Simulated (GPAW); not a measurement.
An input for GPAW 26.7.0 (MoSeS (2H monolayer (Janus))):

```python
import json
import numpy as np
from gpaw.mpi import world
from gpaw.response.g0w0 import G0W0

gw = G0W0('full.gpw',
    filename='gw',
    kpts=[0, 9],
    bands=(11, 15),
    ecut=30,
    nbands=49,
    truncation='2D',
    integrate_gamma='sphere',
    q0_correction=True,
    frequencies={'type': 'nonlinear', 'domega0': 0.15, 'omega2': 15.0},
    eta=0.1,
    nblocksmax=True)
gw.calculate()
res = {mode: {k: v for k, v in r.items() if k != 'sigma_eskwn'}
       for mode, r in gw.all_results.items()}

if world.rank == 0:
    with open('result.json', 'w') as f:
        json.dump(res, f, default=lambda x: x.tolist())
```

```sh
mpirun -n 16 gpaw python run.py
```

The stored states that it reads are on a 12×12×1 mesh. The cell holds 3 atoms: 1 Mo, 1 S and 1 Se. Its edges and angles: a = 3.249 Å, b = 3.249 Å, c = 14.500 Å, α = 90.0°, β = 90.0°, γ = 120.0°. Vacuum lies along c.

**Question.** Estimate wall time and host memory on 16 MPI ranks of Arm Neoverse V2, shared host.

It took 39 s; on shared hardware allow 20 s to 78 s. Peak host memory was 6.9 GiB.

The screening grows as filled bands × empty bands × pairs of k points, times the square of the screening basis for the matrix.

[Paths, hosts, dates, memory and timing lines, banners, echoed tables and standing remarks are left out of the program output.]

[Logs are printed without paths, hosts, clocks, repeated set-up lines and the standing remarks that a program may print on its own settings, such as how far it seeks lower states.]

[Runs of the session that timed out or met a known fault of the program may be left out.]

[Hosts, paths, dates, database ids (printed as entryN), source tags and the programs' standing remarks are cut or masked in the printed files.]
